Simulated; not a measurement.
# What other settings do to the phonons of HfC (model cell, started as zinc blende)

Aim: a phonon run on HfC (model cell, started as zinc blende) at the usual settings, then tests of other inputs against it.

Method: DFT PBEsol, scalar-relativistic, plane waves, PAW.

The structure was built from a prototype and need not be the compound's stable phase.

## (1) The structure

Symmetry: F-43m, No. 216, cubic system. The conventional cell has a = 4.996 Å, b = 4.996 Å, c = 4.996 Å, α = 90.00°, β = 90.00°, γ = 90.00°. Hf has 4 C at 2.16 Å nearest. Nearest to C lie 4 Hf at 2.16 Å. Farther neighbours are not listed.

As a file:

```cif
data_structure
_symmetry_space_group_name_H-M 'P 1'
_symmetry_Int_Tables_number 1
_cell_length_a 3.5326
_cell_length_b 3.5326
_cell_length_c 3.5326
_cell_angle_alpha 60.000
_cell_angle_beta 60.000
_cell_angle_gamma 60.000
_cell_volume 31.17
loop_
_atom_site_label
_atom_site_type_symbol
_atom_site_fract_x
_atom_site_fract_y
_atom_site_fract_z
_atom_site_occupancy
Hf1 Hf 0.00000 0.00000 0.00000 1
C2 C 0.25000 0.25000 0.25000 1
```

## (2) Modes at Γ

The cell comes from relaxations at this level that are not shown. The zone centre comes first: it holds the modes that light can see, as far as symmetry allows. No field response is asked.

Contents of input.yaml:

```yaml
crystal:
  lattice:
    - [0.0, 2.4979497977, 2.4979497977]
    - [2.4979497977, 0.0, 2.4979497977]
    - [2.4979497977, 2.4979497977, 0.0]
  atoms:
    - { symbol: Hf, position: [0.0, 0.0, 0.0] }
    - { symbol: C, position: [0.25, 0.25, 0.25] }
kpoints:
  mp_grid: { grid: [12, 12, 12] }
hamiltonian:
  xc: pbesol
scf:
  occupations: { method: gaussian, width: 0.01 }
output:
  eigenvalues: true
phonons:
  method: dfpt
```

On the command line:

```console
$ dft run input.yaml --threads 4 --pin off --max-ram 7168MiB --backend cpu --events-out ev --progress --plain --runs-dir out
```

Numbers of over 12 decimals in the logs are rounded to 6 here.

The program printed:

```text
zone centre: on kpoints.mp_grid the ground state, and the responses unless they are solved on pairs of k-points, stand on 163 of the mesh's 1728 k-points, reduced under 8 symmetry operations, with k and −k counted as one. Each operation leaves every solved displacement unchanged or reverses it
Engine: dft, aarch64-unknown-linux-gnu
Pseudopotentials: kind: paw
Pseudopotential: Hf, paw, valence charge 26, recommended cutoff 420 eV (normal), Hf.paw
Pseudopotential: C, paw, valence charge 4, recommended cutoff 420 eV (normal), C.paw
Functional definition: PBEsol
  exchange = pbesol_x
  correlation = pbesol_c
Crystal: 2 atoms, lattice volume = 31.173 Å³
Basis set: ecut = 420 eV, 609 PW (Γ), exchange–correlation on 48×48×48 points (8 copies of the dense FFT grid, shifted against one another)
Bands: 19, of which v1, the nominal top of the filled ones, is band 15 counted from 1 (14 counted from 0)
Symmetry: 24 space group operations
k-points: 163 of 1728 (irreducible under 8 space group operations, time reversal used)
Non-local potential: Hf, projectors of the file, l = 0: 3, l = 1: 2, l = 2: 2, l = 3: 3
Non-local potential: C, projectors of the file, l = 0: 2, l = 1: 2, l = 2: 1
PAW form: soft (Blöchl's): semilocal exchange-correlation on the pseudo side does not see the compensation charge
PAW frozen core: Hf, regenerated for the run's functional, and the local potential with it (the file was generated under x = pbe(κ = 0.804, μ = 0.219515), c = pbe(β = 0.066725))
PAW frozen core: C, regenerated for the run's functional, and the local potential with it (the file was generated under x = pbe(κ = 0.804, μ = 0.219515), c = pbe(β = 0.066725))
PAW one-centre angular grid: Hf, 590 points (default); XC on 64 Gauss nodes
PAW one-centre angular grid: C, 110 points (default); XC on 64 Gauss nodes
Initial density: superposition of atomic densities (neutral atoms: chi_scale 0, normalization atom), corrected by the library's trained network
Initial wavefunctions: pseudopotential atomic-orbital guess
Functional: x = pbesol(κ = 0.804, μ = 0.123457), c = pbesol(β = 0.046)
SCF iter   1: F=—  HF=-15845.246569 eV  |F-HF|=—  |Δ(HF+E_count)|=         —  Δρ=5.42e-3  dr2=1.54e-2  ethr=1.77e-3  ⟨swp⟩=4.8  Hψ=12627  notcnv=0
preconditioner: auto → none  [insulator: Δε(μ)=0.260 eV  Ē_g=17.429 eV  σ=0.010 eV  W_gap=1.00  n_scr=14 (ndim 8)  ℏωp=35.2 eV  f_vac=0.000  D(μ)=0.00/eV (n_scr^D=0)  ε∞_Penn≈5.1]
SCF iter   2: F=—  HF=-15845.243795 eV  |F-HF|=—  |Δ(HF+E_count)|=   2.77e-3  Δρ=1.77e-3  dr2=9.42e-4  ethr=5.13e-5  ⟨swp⟩=2.0  Hψ=5678  notcnv=0
SCF iter   3: F=—  HF=-15845.243773 eV  |F-HF|=—  |Δ(HF+E_count)|=   2.21e-5  Δρ=4.80e-4  dr2=4.34e-5  ethr=3.14e-6  ⟨swp⟩=2.0  Hψ=4185  notcnv=0
SCF iter   4: F=—  HF=-15845.243786 eV  |F-HF|=—  |Δ(HF+E_count)|=   1.36e-5  Δρ=3.88e-5  dr2=2.00e-7  ethr=1.45e-7  ⟨swp⟩=2.2  Hψ=3959  notcnv=0
SCF iter   5: F=—  HF=-15845.243785 eV  |F-HF|=—  |Δ(HF+E_count)|=   1.31e-6  Δρ=1.11e-5  dr2=2.51e-8  ethr=6.67e-10  ⟨swp⟩=2.0  Hψ=5496  notcnv=0
SCF iter   6: F=—  HF=-15845.243785 eV  |F-HF|=—  |Δ(HF+E_count)|=   6.16e-8  Δρ=3.08e-6  dr2=1.11e-9  ethr=8.38e-11  ⟨swp⟩=2.1  Hψ=5566  notcnv=0
SCF iter   7: F=—  HF=-15845.243785 eV  |F-HF|=—  |Δ(HF+E_count)|=   1.41e-9  Δρ=5.70e-7  dr2=3.55e-11  ethr=3.70e-12  ⟨swp⟩=2.7  Hψ=5747  notcnv=0
SCF iter   8: F=-15845.243785 eV  HF=-15845.243785 eV  |F-HF|=5.46e-12  |Δ(HF+E_count)|=  2.73e-11  Δρ=9.76e-8  dr2=1.68e-12  ethr=1.00e-12  ⟨swp⟩=5.8  Hψ=14641  notcnv=0
SCF 1 converged in 8 iterations: F = -15845.243785 eV  dr2 = 1.68e-12
  greatest PAW one-centre occupation: 0.998 electrons in one spin orbital (limit 2), on the Hf atom at site 0 (counted from 0), in its partial waves of l = 0
DFPT response loops at Γ: preconditioner auto → none (the input reference at scf.mixing.eps_inf says where Resta's filter doesn't serve); β = 0.50; Broyden in place of MSR1
SCF converged after 8 iterations
Free energy (F): -15845.243785 eV
Harris-Foulkes:  -15845.243785 eV  (|F-HF|=5.46e-12)
Internal energy: -15845.243785 eV  (E = F + TS)
E sigma→0 (E₀):  -15845.243785 eV
Fermi energy:    15.230142 eV
--- Per-component energies (eV) ---
  E_band       = -28.438995
  E_kinetic    = 512.352746
  E_local      = -5757.869509  (includes V_loc(G=0)·N_el)
  E_nonlocal   = -1210.483915
  E_hartree    = 2670.668112
  E_xc         = -345.486313
  E_vxc        = -325.364463  (∫ρ·V_xc dr)
  E_paw        = -6902.949433  (= ΣΔE_a)
  E_vpaw       = 1411.589816  (= ΣTr[D̂ρ^β])
  E_aug_tail   = 0.000006  (compensation charges beyond the density's cutoff)
  E_ewald      = -4812.747670
  E_core_change = 1.272192  (= ΣΔE_core)
  E_smearing   = -0.000000  (= −TS)
  E_closure    = 0.000000  (closes the sum)
  Σ components = -15845.243785   (vs F -15845.243785, Δ=0.00e0)
--- Band table (eV; the first three rows and the last of 163) ---
  k-point 0: bands = [... 11 lower, 4.8206, 12.7610, 12.7610, 12.7610, 18.5001, 18.7280, 18.7280, 24.3988]
  k-point 1: bands = [... 11 lower, 4.8903, 12.5931, 12.8219, 12.8219, 18.6247, 18.6247, 18.8454, 24.1874]
  k-point 2: bands = [... 11 lower, 5.1103, 12.2402, 12.9784, 12.9784, 18.4410, 18.4410, 19.6447, 23.7808]
  k-point 162: bands = [... 11 lower, 6.8287, 12.1731, 13.0980, 15.1377, 15.3226, 18.6849, 20.2732, 21.6646]
--- Phonons (Γ-DFPT): 2 representative perturbations + reference, on 163 of 1728 k-points (Σ response iterations 6) ---
  k mesh reduced under 8 symmetry operations, with k and −k counted as one. Each operation leaves every solved displacement unchanged or reverses it
  ASR residual: 8.313e-5 → 0.000e0 eV/Å²; symmetrization residual: 3.189e-7 eV/Å²
  ASR residual per site (eV/Å²): 8.31e-5 1.69e-5
  Γ frequencies (cm⁻¹): 0.00 0.00 0.00 558.14 558.14 558.14
  non-analytic LO–TO correction: not included (Born effective charges unavailable; polar crystals: no LO–TO splitting at Γ)
```

Elapsed: 7.8 s, on 4 threads of Arm Neoverse V2, shared host; peak memory 0.58 GiB.

This step gave:

| Property | Result |
| --- | --- |
| gap on the k-mesh | 0.1849 eV |
| volume per atom | 15.59 Å³ |
| sum-rule residual before enforcement | 8.31e-5 eV/Å² |
| point group | -43m |
| highest optical mode at the zone centre (no LO-TO term) | 558.1 cm⁻¹ |
| lowest optical zone-centre mode | 558.1 cm⁻¹ |

Without the LO-TO term. Patterns of degenerate modes are one choice out of their space. The modes at Γ (shares of kinetic energy by element, %):

```
mode  frequency (cm⁻¹)  symmetry  Hf %  C %
   1               0.0  acoustic    94    6
   2               0.0  acoustic    94    6
   3               0.0  acoustic    94    6
   4             558.1        T2     6   94
   5             558.1        T2     6   94
   6             558.1        T2     6   94
```

Displacements in mode 6 (558.1 cm⁻¹), the largest set to 1:
```
Hf1 -0.07  0.00  0.00
C2   1.00  0.00  0.00
```

Before it was imposed, the acoustic sum rule was missed by 8.3e-5 eV/Å². Small misses are needed for a sound result but don't prove that mesh and cutoff are converged. The lowest optical mode is real, 558 cm⁻¹.

## (3) Response at finite wavevector

Stability and thermal properties need the whole zone. Linear response on a 4×4×4 q mesh gives force constants as far as a supercell of that size would.

input.yaml: that of step 2 with these lines changed.

```diff
@@ -18 +18,8 @@
   method: dfpt
+  qmesh: [4, 4, 4]
+  temperatures: { t_max: 1000, t_step: 50 }
+  qpath:
+    path:
+      - [[0.0, 0.0, 0.0], [-0.5, -0.5, 0.0], [-0.375, -0.375, 0.25]]
+      - [[-0.375, 0.0, 0.375], [0.0, 0.0, 0.0], [0.0, 0.0, 0.5], [-0.5, -0.25, 0.25], [-0.5, -0.5, 0.0]]
+    npoints: 10
```

The program printed:

```text
Warning: phonons: the dynamical matrix that this run interpolates holds no multipole term above the dipole-dipole one, and a site of this crystal is no centre of inversion, so its interpolated transverse optical and acoustic branches and sound speeds can stay off near Gamma, and the density of states and the thermodynamics with them. What a run solves at a wave vector of phonons.qpoints, Gamma apart, where the deck admits one, is free of this, and under fd what a larger phonons.supercell samples
[...]
Crystal: 2 atoms, lattice volume = 31.173 Å³
Basis set: ecut = 420 eV, 609 PW (Γ), exchange–correlation on 48×48×48 points (8 copies of the dense FFT grid, shifted against one another)
Bands: 19, of which v1, the nominal top of the filled ones, is band 15 counted from 1 (14 counted from 0)
Symmetry: 24 space group operations
k-points: 72 of 1728 (time reversal used)
[...]
SCF iter   1: F=—  HF=-15845.246577 eV  |F-HF|=—  |Δ(HF+E_count)|=         —  Δρ=5.42e-3  dr2=1.54e-2  ethr=1.77e-3  ⟨swp⟩=4.8  Hψ=5588  notcnv=0
[...]
SCF iter   8: F=-15845.243785 eV  HF=-15845.243785 eV  |F-HF|=3.64e-12  |Δ(HF+E_count)|=  1.46e-10  Δρ=4.72e-8  dr2=4.62e-13  ethr=1.00e-12  ⟨swp⟩=6.4  Hψ=7036  notcnv=0
SCF 1 converged in 8 iterations: F = -15845.243785 eV  dr2 = 4.62e-13
[...]
iter 1 solved again at ethr=3.15e-8 eV; its pass at ethr=3.10e-3 eV (dr2=9.44e-6 eV) is discarded
SCF iter   1: F=—  HF=-15845.243786 eV  |F-HF|=—  |Δ(HF+E_count)|=         —  Δρ=5.95e-7  dr2=1.59e-10  ethr=3.15e-8  ⟨swp⟩=3.3  Hψ=9754  notcnv=0
eigensolver tolerance schedule: the retry pair's looser diagonalisation over-reported the residual by 59329.77 of it (diagonalisation noise at 1.52 of the residual, at the tolerance the schedule requests for it); recorded, not acted on — ethr = c·dr2/N_el stays at c = 1.0e-1
[...]
SCF iter   2: F=—  HF=-15845.243785 eV  |F-HF|=—  |Δ(HF+E_count)|=   1.01e-6  Δρ=5.34e-7  dr2=1.26e-10  ethr=1.00e-12  ⟨swp⟩=3.3  Hψ=3491  notcnv=0
[...]
SCF iter   9: F=-15845.243785 eV  HF=-15845.243785 eV  |F-HF|=1.27e-11  |Δ(HF+E_count)|=  7.28e-12  Δρ=1.35e-8  dr2=8.17e-14  ethr=1.00e-12  ⟨swp⟩=1.0  Hψ=3024  notcnv=0
SCF 2 converged in 9 iterations: F = -15845.243785 eV  dr2 = 8.17e-14
k-points: 280 of 1728 (irreducible under 4 space group operations, time reversal used)
[...]
SCF iter   4: F=-15845.243785 eV  HF=-15845.243785 eV  |F-HF|=3.27e-11  |Δ(HF+E_count)|=  1.64e-11  Δρ=2.66e-7  dr2=3.41e-11  ethr=1.00e-12  ⟨swp⟩=4.5  Hψ=15756  notcnv=0
SCF 3 converged in 4 iterations: F = -15845.243785 eV  dr2 = 3.41e-11
NSCF: frozen V_eff on 280 k-points
[...]
k-points: 621 of 4096 (irreducible under 4 space group operations, time reversal used)
[...]
SCF iter   5: F=-15845.243703 eV  HF=-15845.243703 eV  |F-HF|=2.73e-11  |Δ(HF+E_count)|=  6.48e-10  Δρ=4.34e-7  dr2=4.11e-11  ethr=1.00e-12  ⟨swp⟩=6.2  Hψ=46967  notcnv=0
SCF 4 converged in 5 iterations: F = -15845.243703 eV  dr2 = 4.11e-11
[...]
DFPT response loops at q = (0, 0, 0.25) (fractional): preconditioner auto → Resta (q_TF=auto, 2.711 Å⁻¹)  ε∞=18.0 (no band partly filled); β = 1.00, the filter's whole step (`scf.mixing.beta` (0.50) is not read by the response loops at its default; to damp them type it under 1.00, their step now; it binds the ground state too); Broyden in place of MSR1
[...]
SCF converged after 8 iterations
Free energy (F): -15845.243785 eV
[...]
Internal energy: -15845.243785 eV  (E = F + TS)
E sigma→0 (E₀):  -15845.243785 eV
Fermi energy:    15.230142 eV
[...]
--- Band table (eV; the first three rows and the last of 72) ---
  k-point 0: bands = [... 11 lower, 4.8206, 12.7610, 12.7610, 12.7610, 18.5001, 18.7280, 18.7280, 24.3988]
  k-point 1: bands = [... 11 lower, 4.8903, 12.5931, 12.8219, 12.8219, 18.6247, 18.6247, 18.8454, 24.1874]
  k-point 2: bands = [... 11 lower, 5.1103, 12.2402, 12.9784, 12.9784, 18.4410, 18.4410, 19.6447, 23.7808]
  k-point 71: bands = [... 11 lower, 6.8287, 12.1731, 13.0980, 15.1377, 15.3226, 18.6849, 20.2732, 21.6646]
--- Phonons (Γ-DFPT): 2 representative perturbations + reference (Σ response iterations 6) ---
  ASR residual: 4.043e-5 → 0.000e0 eV/Å²; symmetrization residual: 3.198e-7 eV/Å²
  ASR residual per site (eV/Å²): 4.04e-5 1.59e-5
  Γ frequencies (cm⁻¹): 0.00 0.00 0.00 558.14 558.14 558.14
  Unit cell's response to a homogeneous field, on a k mesh of 16×16×16: 1 representative field direction (Σ response iterations 7)
  ε∞ (high-frequency dielectric tensor):
       21.272018     0.000000    -0.000000
       -0.000000    21.272018    -0.000000
        0.000000    -0.000000    21.272018
  ε⁰ (static dielectric tensor): not given — the deck does not say what the cell's rigid motions are, and on a molecule in a box or a wire the rigid rotations would enter the sum over the modes at Γ. For a crystal or a slab, whose only rigid motions are the translations, set phonons.rigid_motions: translations.
  Born effective charges Z* (e; rows j = field, columns β = displacement):
    site 0:
         4.15731    0.00000    0.00000
        -0.00000    4.15731    0.00000
        -0.00000   -0.00000    4.15731
    site 1:
        -4.15731   -0.00000   -0.00000
         0.00000   -4.15731   -0.00000
         0.00000    0.00000   -4.15731
  Z* charge neutrality: 2.742e-5 e pre-enforcement
  k-mesh period / interband length: 56.5 Å / 3.59 Å = 15.75 at k = (0.0000, 0.4375, 0.4375), direct gap 0.604 eV — 14 or more, which is no proof of convergence
  optical modes at Γ without the LO–TO term, one row a degenerate level:
      ω (cm⁻¹)  modes    IR ((D/Å)²/amu)
        558.14      3           106.2951
  optical modes at Γ + LO–TO along q̂ = [1.0000, 0.0000, 0.0000]:
      ω (cm⁻¹)  modes    IR ((D/Å)²/amu)
        558.14      2            70.8634
        652.29      1            35.4317
  optical modes at Γ + LO–TO along q̂ = [0.0000, 1.0000, 0.0000]:
      ω (cm⁻¹)  modes    IR ((D/Å)²/amu)
        558.14      2            70.8634
        652.29      1            35.4317
  optical modes at Γ + LO–TO along q̂ = [0.0000, 0.0000, 1.0000]:
      ω (cm⁻¹)  modes    IR ((D/Å)²/amu)
        558.14      2            70.8634
        652.29      1            35.4317
--- Phonons (arbitrary-q DFPT): 8 irreducible q on the 4×4×4 mesh ---
  q = [0.0000, 0.0000, 0.0000] (star 1, of the zone-centre solve; hermiticity 4.96e-8, symmetrization 5.62e-13): -0.00 0.00 0.00 558.14 558.14 558.14
  q = [0.0000, 0.0000, 0.2500] (star 8, 2 solved perturbations on 936 of 1728 k-point pairs; hermiticity 1.64e-8, symmetrization 2.23e-9): 48.94 48.94 133.41 547.62 547.62 677.50
[...]
q = [0.0000, 0.2500, 0.2500] (star 6, 4 solved perturbations in 1608 linear systems a pass and spin channel, the states on 510 of 1728 k-point pairs; hermiticity 4.67e-8, symmetrization 2.15e-8): 82.08 82.08 132.95 507.73 507.73 682.02
[...]
sum rule: each row above includes the acoustic sum rule's correction from the zone centre's row sums; it moved no ω² by more than (0.60 cm⁻¹)²
  mesh force constants: q→R imaginary residual 1.25e-18; ASR residual 4.043e-5 → 0.000e0 eV/Å²; symmetrization residual 1.421e-14 eV/Å²
  interpolated dispersion: 63 rows × 6 modes
  density of states and harmonic sums: on the 24×24×24 q-mesh, interpolated from the force constants of a 4×4×4 supercell (with the dipole–dipole term)
  largest difference from the sums on the solved wave vectors: F 1.18e-2 eV, S 1.59e-5 and C_V 4.00e-6 eV/K
  zero-point energy: 0.127982 eV/cell   skipped modes (ω ≤ 0): 3   left out of the sums: 3.62e-5 of the cell's modes: C_V's classical limit lies that fraction below 3 k_B per atom; for a crystal, a wire or a layer, F and S can be off by more, and a phonons.interpolated_qmesh denser along its periods is the remedy for the sampling
```

Wall time 4.2 min (4 threads); peak memory 2.6 GiB; 16 min of CPU time.

Numbers from this step:

- sum-rule residual before enforcement: 4.04e-5 eV/Å²
- lowest frequency on the path: 0 cm⁻¹
- highest frequency on the path or at a solved wavevector: 682.7 cm⁻¹
- mean frequency: 344.1 cm⁻¹
- Debye temperature (second moment): 767 K
- logarithmic mean frequency: 253.9 cm⁻¹
- lowest mode on the q mesh (acoustic modes at Γ apart): 48.94 cm⁻¹
- zero-point energy per atom: 63.99 meV
- heat capacity at 300 K: 19.1 J/(mol atoms K)
- vibrational entropy at 300 K: 23.47 J/(mol atoms K)
- edges of the widest gap between branches, on path and mesh: 192.3, 459.1 cm⁻¹

Frequencies (cm⁻¹) solved at each irreducible wavevector; negative means imaginary. Frequencies by wavevector, by row:

```csv
q in reciprocal lattice units,star,mode 1,mode 2,mode 3,mode 4,mode 5,mode 6
0 0 0,1,0,0,0,558.1,558.1,558.1
0 0 0.25,8,48.9,48.9,133.4,547.6,547.6,677.5
0 0 -0.5,4,76.5,76.5,190.8,539.3,539.3,667.2
0 0.25 0.25,6,82.1,82.1,132.9,507.7,507.7,682
0 0.25 -0.5,24,105.8,131,179.3,499.3,513.1,667.3
0 0.25 -0.25,12,79.6,130.8,166.6,514.9,520.4,663
0 -0.5 -0.5,3,129.2,129.2,192.3,459.1,459.1,677.6
0.25 -0.5 -0.25,6,140.7,147.2,176.9,462.9,505.3,656.8
```

Symmetry leaves 8 wavevectors to solve. The lowest mode among them, the acoustic zeros apart, lies at q = (0, 0, 0.25) and is real, 48.9 cm⁻¹.

[end of part 1 of 2]

[Logs are printed without paths, hosts, clocks, repeated set-up lines and the standing remarks that a program may print on its own settings, such as how far it seeks lower states.]

[Hosts, paths, dates, database ids (printed as entryN), source tags and the programs' standing remarks are cut or masked in the printed files.]
